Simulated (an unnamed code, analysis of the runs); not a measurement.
# Scatterers in a linear C chain, part 4 of 4

Which defect blocks the current most, and in which spin?

unnamed code; DFT RPBE, plane waves, PAW; relaxation of a chain's period (the session's first sound run).

So far, transmission at the energy nearest the Fermi level, one spin: step 5 (the open system, 16 atoms, defect one C replaced by Cs) 0.00216.

### Step 8. The open system, 17 atoms, defect Li placed at the side, top site

This step: DFT RPBE, plane waves, PAW; transmission of a junction in a chain (unnamed code).

The transmission is computed for this geometry in the same way.

The input, input.yaml:

```yaml
crystal:
  lattice:
    - [7.5, 0.0, 0.0]
    - [0.0, 7.5, 0.0]
    - [0.0, 0.0, 20.5876434099]
  atoms:
    - { symbol: C, position: [0.5, 0.5, 0.0] }
    - { symbol: C, position: [0.5, 0.5, 0.0625] }
    - { symbol: C, position: [0.5, 0.5, 0.125] }
    - { symbol: C, position: [0.5, 0.5, 0.1875] }
    - { symbol: C, position: [0.5, 0.4949625758, 0.2499246088] }
    - { symbol: C, position: [0.5, 0.4861761469, 0.3124056354] }
    - { symbol: C, position: [0.5, 0.4726438836, 0.3747172791] }
    - { symbol: C, position: [0.5, 0.4618024506, 0.437501603] }
    - { symbol: C, position: [0.5, 0.4346773091, 0.5] }
    - { symbol: C, position: [0.5, 0.4618024506, 0.562498397] }
    - { symbol: C, position: [0.5, 0.4726438836, 0.6252827209] }
    - { symbol: C, position: [0.5, 0.4861761469, 0.6875943646] }
    - { symbol: C, position: [0.5, 0.4949625758, 0.7500753912] }
    - { symbol: C, position: [0.5, 0.5, 0.8125] }
    - { symbol: C, position: [0.5, 0.5, 0.875] }
    - { symbol: C, position: [0.5, 0.5, 0.9375] }
    - { symbol: Li, position: [0.5, 0.7055423756, 0.5] }
kpoints:
  mp_grid: { grid: [1, 1, 6] }
scf:
  occupations: { method: fermi_dirac, width: 0.05 }
hamiltonian:
  xc: rpbe
output:
  transmission:
    e_range: [-2, 2]
    de: 0.035
    kmesh: [1, 1]
    reduced_basis: true
    leads: [[15, 0]]
  dos: { projected: true, e_range: [-4, 3] }
  write_potential: true
  write_density: true
  volumetric_format: npy
```

The run is started by

```sh
$ dft run input.yaml --threads 4 --pin off --max-ram 8192MiB --backend cpu --events-out ev --progress --plain --runs-dir out
```

Numbers of over 12 decimals in the logs are rounded to 6 here.

The program printed:

```text
[...]
Crystal: 17 atoms, lattice volume = 1158.055 Å³
Basis set: ecut = 420 eV, 22709 PW (Γ)
Bands: 51, of which v1, the nominal top of the filled ones, is band 34 counted from 1 (33 counted from 0)
Symmetry: 4 space group operations
[...]
k-points: 4 of 6
[...]
SCF iter   1: F=—  HF=-4227.801530 eV  |F-HF|=—  |Δ(HF+E_count)|=         —  Δρ=3.39e-3  dr2=9.93e-1  ethr=1.77e-3  ⟨swp⟩=11.5  Hψ=1319  notcnv=0  defer=26
[...]
SCF iter   7: F=-4227.663121 eV  HF=-4227.663121 eV  |F-HF|=2.78e-8  |Δ(HF+E_count)|=   5.17e-7  Δρ=1.08e-6  dr2=1.44e-8  ethr=1.49e-10  ⟨swp⟩=24.0  Hψ=1500  notcnv=0
SCF 1 converged in 7 iterations: F = -4227.663121 eV  dr2 = 1.44e-8
[...]
transmission: 26 of 156 steps passed
transmission: 52 of 156 steps passed
[...]
transmission: 156 of 156 steps passed
[...]
SCF converged after 7 iterations
Free energy (F): -4227.663121 eV
[...]
Internal energy: -4227.632842 eV  (E = F + TS)
E sigma→0 (E₀):  -4227.647981 eV
Entropy (-TS):   -0.030279 eV (-1.781 meV/atom)
Fermi energy:    -2.910946 eV
[...]
--- Band table (eV) ---
  k-point 0: bands = [... 30 lower, -5.4716, -3.3623, -3.3014, -3.2048, -3.1961, -1.5178, -0.5587, -0.4194, ... 13 higher]
  k-point 1: bands = [... 30 lower, -5.1440, -3.7477, -3.6225, -2.9018, -2.7624, -1.5310, -0.9680, -0.8595, ... 13 higher]
  k-point 2: bands = [... 30 lower, -4.7893, -4.1465, -4.0281, -2.4620, -2.3088, -1.6447, -1.3568, -1.3301, ... 13 higher]
  k-point 3: bands = [... 30 lower, -4.5054, -4.4264, -4.4079, -2.0254, -2.0145, -1.8434, -1.8369, -1.4096, ... 13 higher]
--- Transmission ---
  basis      : 497 plane waves across, 26 finite elements along
  points     : 1, standing for a mesh of 1 x 1
[...]
filled         : 71.3 meV over the level at which it is neutral
    channels       : 2.000000e0 a spin
[...]
junction   : crystal 0 to crystal 0, 0.11 to 19.41 Å
    transmission   : 1.994756e0 a spin
[...]
conductance    : 2.7477e14 S/m² at 300 K (2.7477e14 on every other energy)
[...]
resistance     : 9.5093e-6 Ω µm² beyond half of each lead's own
```

Run time: 23 s. Hardware: 4 threads of AMD EPYC 7B13 (Zen 3), shared host; peak memory 1.4 GiB.

Numbers from this step:

```yaml
energy_at_zero_smearing: -4227.6480 eV
transmission_at_the_energy_nearest_the_fermi_level_one_spin: 1.995
step_of_the_lead_s_hamiltonian: 29.4 meV
conductance_of_the_junction: 1.995 G₀
```

The transmission, one spin by energy, zero at the Fermi level:

```
energy (eV)  transmission, one spin
      -2.00                    1.99
      -1.90                    1.99
      -1.79                    1.99
      -1.69                    1.99
      -1.58                    1.99
      -1.48                    1.99
      -1.37                    1.99
      -1.23                    1.99
      -1.12                    1.99
      -1.02                    1.99
      -0.92                    1.99
      -0.81                    1.99
      -0.70                    1.99
      -0.60                    1.99
      -0.49                    1.99
      -0.39                    1.99
      -0.28                    1.99
      -0.18                    1.99
      -0.07                    1.99
      -0.01                    1.99
       0.07                    1.99
       0.17                    2.00
       0.28                    2.00
       0.38                    2.00
       0.48                    2.00
       0.59                    2.00
       0.69                    2.00
       0.80                    2.00
       0.91                    2.00
       1.01                    2.00
       1.11                    2.00
       1.22                    1.98
       1.36                    1.66
       1.47                    1.33
       1.57                    1.82
       1.68                    1.91
       1.78                    1.94
       1.89                    1.95
       1.99                    1.96
```

The open channels of the lead, one spin stays at 2 for energy from -2 to 1.99 eV.

Projected DOS an atom over height of the atomic layer and energy from the Fermi level. Layers: C C C C C C C C LiC C C C C C C C (hydrogen named only where alone); broadened by a Gaussian of 0.15 eV, since few k-points sample the long cell.

Values in states/eV, 22 rows by 16 columns, each cell a mean:
```
0.19 0.18 0.19 0.18 0.18 0.18 0.18 0.17 1.71 0.17 0.18 0.18 0.18 0.18 0.19 0.18
0.18 0.15 0.17 0.16 0.16 0.17 0.15 0.16 0.73 0.16 0.15 0.17 0.16 0.16 0.17 0.15
0.16 0.15 0.16 0.15 0.15 0.15 0.14 0.14 0.17 0.14 0.14 0.15 0.15 0.15 0.16 0.15
0.21 0.19 0.21 0.19 0.20 0.19 0.19 0.19 0.13 0.19 0.19 0.19 0.20 0.19 0.21 0.19
0.20 0.18 0.20 0.18 0.20 0.18 0.18 0.18 0.10 0.18 0.18 0.18 0.20 0.18 0.20 0.18
0.20 0.20 0.20 0.20 0.20 0.20 0.19 0.19 0.10 0.19 0.19 0.20 0.20 0.20 0.20 0.20
0.21 0.19 0.21 0.19 0.20 0.19 0.20 0.18 0.10 0.18 0.20 0.19 0.20 0.19 0.21 0.19
0.18 0.15 0.18 0.15 0.18 0.15 0.18 0.14 0.09 0.14 0.18 0.15 0.18 0.15 0.18 0.15
0.20 0.22 0.20 0.22 0.20 0.21 0.20 0.20 0.10 0.20 0.20 0.21 0.20 0.22 0.20 0.22
0.20 0.23 0.20 0.23 0.20 0.22 0.20 0.21 0.09 0.21 0.20 0.22 0.20 0.23 0.20 0.23
0.22 0.22 0.22 0.23 0.22 0.22 0.21 0.22 0.10 0.22 0.21 0.22 0.22 0.23 0.22 0.22
0.21 0.23 0.21 0.22 0.22 0.21 0.22 0.20 0.10 0.20 0.22 0.21 0.22 0.22 0.21 0.23
0.19 0.22 0.19 0.21 0.20 0.19 0.21 0.18 0.10 0.18 0.21 0.19 0.20 0.21 0.19 0.22
0.26 0.24 0.25 0.25 0.23 0.25 0.22 0.24 0.10 0.24 0.22 0.25 0.23 0.25 0.25 0.24
0.26 0.25 0.25 0.25 0.25 0.25 0.23 0.24 0.10 0.24 0.23 0.25 0.25 0.25 0.25 0.25
0.26 0.26 0.26 0.26 0.25 0.25 0.25 0.24 0.11 0.24 0.25 0.25 0.25 0.26 0.26 0.26
0.26 0.23 0.24 0.25 0.22 0.24 0.23 0.20 0.11 0.20 0.23 0.24 0.22 0.25 0.24 0.23
0.28 0.29 0.29 0.28 0.28 0.28 0.26 0.26 0.11 0.26 0.26 0.28 0.28 0.28 0.29 0.29
0.30 0.30 0.30 0.30 0.30 0.29 0.28 0.28 0.12 0.28 0.28 0.29 0.30 0.30 0.30 0.30
0.29 0.30 0.31 0.29 0.29 0.30 0.28 0.26 0.12 0.26 0.28 0.30 0.29 0.29 0.31 0.30
0.30 0.32 0.33 0.30 0.30 0.32 0.29 0.27 0.12 0.27 0.29 0.32 0.30 0.30 0.33 0.32
0.36 0.35 0.35 0.36 0.35 0.34 0.33 0.31 0.13 0.31 0.33 0.34 0.35 0.36 0.35 0.35
```
Columns: height of the atomic layer (Å) from 0 to 19.3; rows upwards: energy from the Fermi level (eV) from -3.98 to 1.47.

The conductance is 1.99 G₀, with 2 channels a spin open in the lead. The lead's Hamiltonian steps by 29.4 meV, which the program calls too much for a lead.

### Step 9. Conductance and thermopower from T(E), 17 atoms

This step: Landauer integrals over the computed T(E), interpolated linearly between its energies (analysis of the runs above).

This step gave:

```
conductance at 300 K, interpolated from T(E) : 1.995 G₀
thermopower at 300 K                         : -0.009051 μV/K
Lorenz number over L0                        : 0.9994
```

T(E) held rigid; rough near sharp steps of T(E). Table of conductance at 300 K by shift of the leads' level:

shift of the leads' level (eV), conductance at 300 K (G₀) and a bar from the least value:
```
    -1.65       1.99 ##############################
    -1.55       1.99 ##############################
    -1.45       1.99 ##############################
    -1.40       1.99 ##############################
    -1.30       1.99 ##############################
    -1.20       1.99 ##############################
    -1.10       1.99 ##############################
    -1.05       1.99 ##############################
    -0.95       1.99 ##############################
    -0.85       1.99 ##############################
    -0.75       1.99 ##############################
    -0.65       1.99 ##############################
    -0.60       1.99 ##############################
    -0.50       1.99 ##############################
    -0.40       1.99 ##############################
    -0.30       1.99 ##############################
    -0.20       1.99 ##############################
    -0.15       1.99 ##############################
    -0.05       1.99 ##############################
     0.05       1.99 ##############################
     0.15       2.00 ##############################
     0.20       2.00 ##############################
     0.30       2.00 ##############################
     0.40       2.00 ##############################
     0.50       2.00 ##############################
     0.60       2.00 ##############################
     0.65       2.00 ##############################
     0.75       2.00 ##############################
     0.85       2.00 ##############################
     0.95       2.00 ##############################
     1.05       2.00 ##############################
     1.10       2.00 ##############################
     1.20       1.98 #############################
     1.30       1.85 #######################
     1.40       1.36 ##
     1.45       1.33 
     1.55       1.73 ##################
     1.65       1.89 #########################
```

T(E) held rigid; rough near sharp steps of T(E). Table of thermopower at 300 K by shift of the leads' level:

shift of the leads' level (eV), thermopower at 300 K (μV/K) and a bar from the least value:
```
    -1.65        0.0 ############
    -1.55        0.0 ############
    -1.45        0.0 ############
    -1.40        0.0 ############
    -1.30        0.0 ############
    -1.20        0.0 ############
    -1.10        0.0 ############
    -1.05        0.0 ############
    -0.95        0.0 ############
    -0.85        0.0 ############
    -0.75        0.0 ############
    -0.65        0.0 ############
    -0.60        0.0 ############
    -0.50        0.0 ############
    -0.40        0.0 ############
    -0.30        0.0 ############
    -0.20        0.0 ############
    -0.15        0.0 ############
    -0.05        0.0 ############
     0.05        0.0 ############
     0.15        0.0 ############
     0.20        0.0 ############
     0.30        0.0 ############
     0.40        0.0 ############
     0.50        0.0 ############
     0.60        0.0 ############
     0.65        0.0 ############
     0.75        0.0 ############
     0.85        0.0 ############
     0.95        0.0 ############
     1.05        0.1 ############
     1.10        0.3 ############
     1.20        1.9 ##############
     1.30       11.6 ########################
     1.40       18.0 ##############################
     1.45      -11.5 
     1.55      -11.9 
     1.65       -3.1 #########
```

The two levels move by half the bias each and T(E) is held rigid. Table of current from the zero-bias T(E) by bias:

```
bias (V)  current from the zero-bias T(E) (μA)
   0.000                                     0
   0.100                                  15.5
   0.200                                  30.9
   0.300                                  46.4
   0.400                                  61.8
   0.500                                  77.3
   0.600                                  92.7
   0.700                                   108
   0.800                                   124
   0.900                                   139
   1.000                                   155
   1.100                                   170
   1.200                                   186
   1.300                                   201
   1.400                                   216
   1.500                                   232
   1.600                                   247
   1.700                                   263
   1.800                                   278
   1.900                                   294
   2.000                                   309
```

The thermopower is -0.00905 μV/K. The Lorenz ratio is 1.00, where the Wiedemann-Franz law gives 1. Moving the level by up to 0.1 eV either way gives -0.011 to -0.0071 μV/K.

### Step 10. A repeat with changed settings: output.transmission.temperature = 900.0

This step: DFT RPBE, plane waves, PAW; transmission of a junction in a chain; changed: output.transmission.temperature = 900.0 (unnamed code).

System of this step: linear C chain, one C replaced by Cs. The cell holds 16 atoms: 15 C and 1 Cs. Cell: a = 7.500 Å, b = 7.500 Å, c = 23.612 Å, α = 90.0°, β = 90.0°, γ = 90.0°. Regions: held atoms, 7 atoms (7 C); free atoms, 9 atoms (8 C and 1 Cs). Vacuum lies along a and b. The structure's axis is c.

The atoms of the transmission run (one C replaced by Cs) are kept and the input is varied, to see whether the result depends on it.

The input, input.yaml:

```yaml
crystal:
  lattice:
    - [7.5, 0.0, 0.0]
    - [0.0, 7.5, 0.0]
    - [0.0, 0.0, 23.6116434099]
  atoms:
    - { symbol: C, position: [0.5, 0.5, 0.0] }
    - { symbol: C, position: [0.5, 0.5, 0.054495475] }
    - { symbol: C, position: [0.5, 0.5, 0.108990949] }
    - { symbol: C, position: [0.5, 0.5, 0.163486424] }
    - { symbol: C, position: [0.5, 0.5, 0.2179176924] }
    - { symbol: C, position: [0.5, 0.5, 0.2710567648] }
    - { symbol: C, position: [0.5, 0.5, 0.3263541807] }
    - { symbol: C, position: [0.5, 0.5, 0.3798051995] }
    - { symbol: Cs, position: [0.5, 0.5, 0.5] }
    - { symbol: C, position: [0.5, 0.5, 0.6201948005] }
    - { symbol: C, position: [0.5, 0.5, 0.6736458193] }
    - { symbol: C, position: [0.5, 0.5, 0.7289432352] }
    - { symbol: C, position: [0.5, 0.5, 0.7820823076] }
    - { symbol: C, position: [0.5, 0.5, 0.836513576] }
    - { symbol: C, position: [0.5, 0.5, 0.891009051] }
    - { symbol: C, position: [0.5, 0.5, 0.945504525] }
kpoints:
  mp_grid: { grid: [1, 1, 6] }
scf:
  occupations: { method: fermi_dirac, width: 0.05 }
hamiltonian:
  xc: rpbe
output:
  transmission:
    e_range: [-2, 2]
    de: 0.035
    kmesh: [1, 1]
    reduced_basis: true
    leads: [[15, 0]]
    temperature: 900.0
  dos: { projected: true, e_range: [-4, 3] }
  write_potential: true
  write_density: true
  volumetric_format: npy
```

The program printed:

```text
[...]
Crystal: 16 atoms, lattice volume = 1328.155 Å³
Basis set: ecut = 420 eV, 25927 PW (Γ)
Bands: 51, of which v1, the nominal top of the filled ones, is band 35 counted from 1 (34 counted from 0)
Symmetry: 16 space group operations
[...]
k-points: 4 of 6
[...]
SCF iter   1: F=—  HF=-9448.402362 eV  |F-HF|=—  |Δ(HF+E_count)|=         —  Δρ=4.38e-3  dr2=4.51e-1  ethr=1.77e-3  ⟨swp⟩=13.2  Hψ=1354  notcnv=0  defer=13
[...]
SCF iter  13: F=-9448.361016 eV  HF=-9448.361016 eV  |F-HF|=1.09e-8  |Δ(HF+E_count)|=   1.42e-9  Δρ=1.61e-6  dr2=4.23e-8  ethr=1.45e-10  ⟨swp⟩=18.0  Hψ=1173  notcnv=0
SCF 1 converged in 13 iterations: F = -9448.361016 eV  dr2 = 4.23e-8
[...]
transmission: 30 of 180 steps passed
transmission: 60 of 180 steps passed
[...]
transmission: 180 of 180 steps passed
[...]
SCF converged after 13 iterations
Free energy (F): -9448.361016 eV
[...]
Internal energy: -9448.249256 eV  (E = F + TS)
E sigma→0 (E₀):  -9448.305136 eV
Entropy (-TS):   -0.111760 eV (-6.985 meV/atom)
Fermi energy:    -3.169344 eV
[...]
--- Band table (eV) ---
  k-point 0: bands = [... 31 lower, -4.7018, -4.2700, -4.2700, -3.1277, -3.1277, -1.6155, -1.6155, -0.5323, ... 12 higher]
  k-point 1: bands = [... 31 lower, -4.7018, -4.2747, -4.2747, -3.1209, -3.1209, -1.6280, -1.6280, -0.5323, ... 12 higher]
  k-point 2: bands = [... 31 lower, -4.7018, -4.2840, -4.2840, -3.1071, -3.1071, -1.6526, -1.6526, -0.5323, ... 12 higher]
  k-point 3: bands = [... 31 lower, -4.7018, -4.2886, -4.2886, -3.1001, -3.1001, -1.6647, -1.6647, -0.5323, ... 12 higher]
--- Transmission ---
  basis      : 497 plane waves across, 30 finite elements along
  points     : 1, standing for a mesh of 1 x 1
[...]
filled         : 221.6 meV over the level at which it is neutral
    channels       : 2.000000e0 a spin
[...]
junction   : crystal 0 to crystal 0, 0.11 to 22.44 Å
    transmission   : 2.161401e-3 a spin
[...]
conductance    : 2.9847e11 S/m² at 900 K (2.9847e11 on every other energy)
[...]
resistance     : 3.3468e0 Ω µm² beyond half of each lead's own
```

Wall time 21 s (4 threads); peak memory 2 GiB.

This step gave:

- energy at zero smearing: -9448.3051 eV
- transmission at the energy nearest the Fermi level, one spin: 0.002161
- step of the lead's Hamiltonian: 31.5 meV
- conductance of the junction: 0.002167 G₀

Transmission, one spin against energy, zero at the Fermi level:

```
energy (eV)  transmission, one spin
     -2.000                  7.1e-4
     -1.790                  8.6e-4
     -1.615                  1.0e-3
     -1.405                 0.00119
     -1.195                 0.00139
     -0.985                 0.00160
     -0.810                 0.00175
     -0.600                 0.00189
     -0.390                 0.00201
     -0.215                 0.00208
     -0.005                 0.00216
      0.205                 0.00226
      0.415                 0.00239
      0.590                 0.00255
      0.800                 0.00281
      1.010                 0.00318
      1.185                 0.00360
      1.395                 0.00429
      1.605                 0.00523
      1.815                 0.00652
```

The open channels of the lead, one spin stays at 2 for energy from -2 to 1.99 eV.

It took 21 s against 23 s for the run it varies, and the conductance is 0.00217 G₀ against 0.00216 G₀.

The transmission at the energy nearest the Fermi level, one spin, channels at the energy nearest the Fermi level, one spin, step of the lead's Hamiltonian and conductance of the junction stay within 0.2 % plus 0.001 of the run it varies.

### Step 11. Summary of results

| Item | Value |
| --- | --- |
| conductance of the perfect wire | 2.00 G₀ |
| conductance, one C replaced by Cs | 0.00216 G₀ |
| thermopower, one C replaced by Cs | -1.39 μV/K |
| conductance, Li placed at the side, top site | 1.99 G₀ |
| thermopower, Li placed at the side, top site | -0.00905 μV/K |

In words: The lowest conductance comes with one C replaced by Cs (0.00216 G₀) and the highest with Li placed at the side, top site (1.99 G₀). With one C replaced by Cs, 0 % of the conductance of that run's own lead (2.00 G₀) is left, so it blocks most of the current. With Li placed at the side, top site, 100 % of the conductance of that run's own lead (2.00 G₀) is left, so it scatters little at the Fermi level. Transport is coherent and elastic here: the atoms are frozen, so scattering by vibrations plays no part. Adsorbates are named by the site where they were placed; the distances after each relaxation show where they ended. The free region is short: held atoms still bear up to 1.7 eV/Å after a relaxation. Spin-orbit coupling is left out, which matters for the bands of heavy atoms. In 3 runs the program finds the step of the lead's Hamiltonian too large, so longer leads may change the transmission. A cell with an odd number of electrons ran without spin; a level of the scatterer near the Fermi level could split if spin were allowed. The lead's cell of one atom keeps the chain straight and evenly spaced; a zigzag or dimerised form may lie lower.

[Logs are printed without paths, hosts, clocks, repeated set-up lines and the standing remarks that a program may print on its own settings, such as how far it seeks lower states.]

[Hosts, paths, dates, database ids (printed as entryN), source tags and the programs' standing remarks are cut or masked in the printed files.]
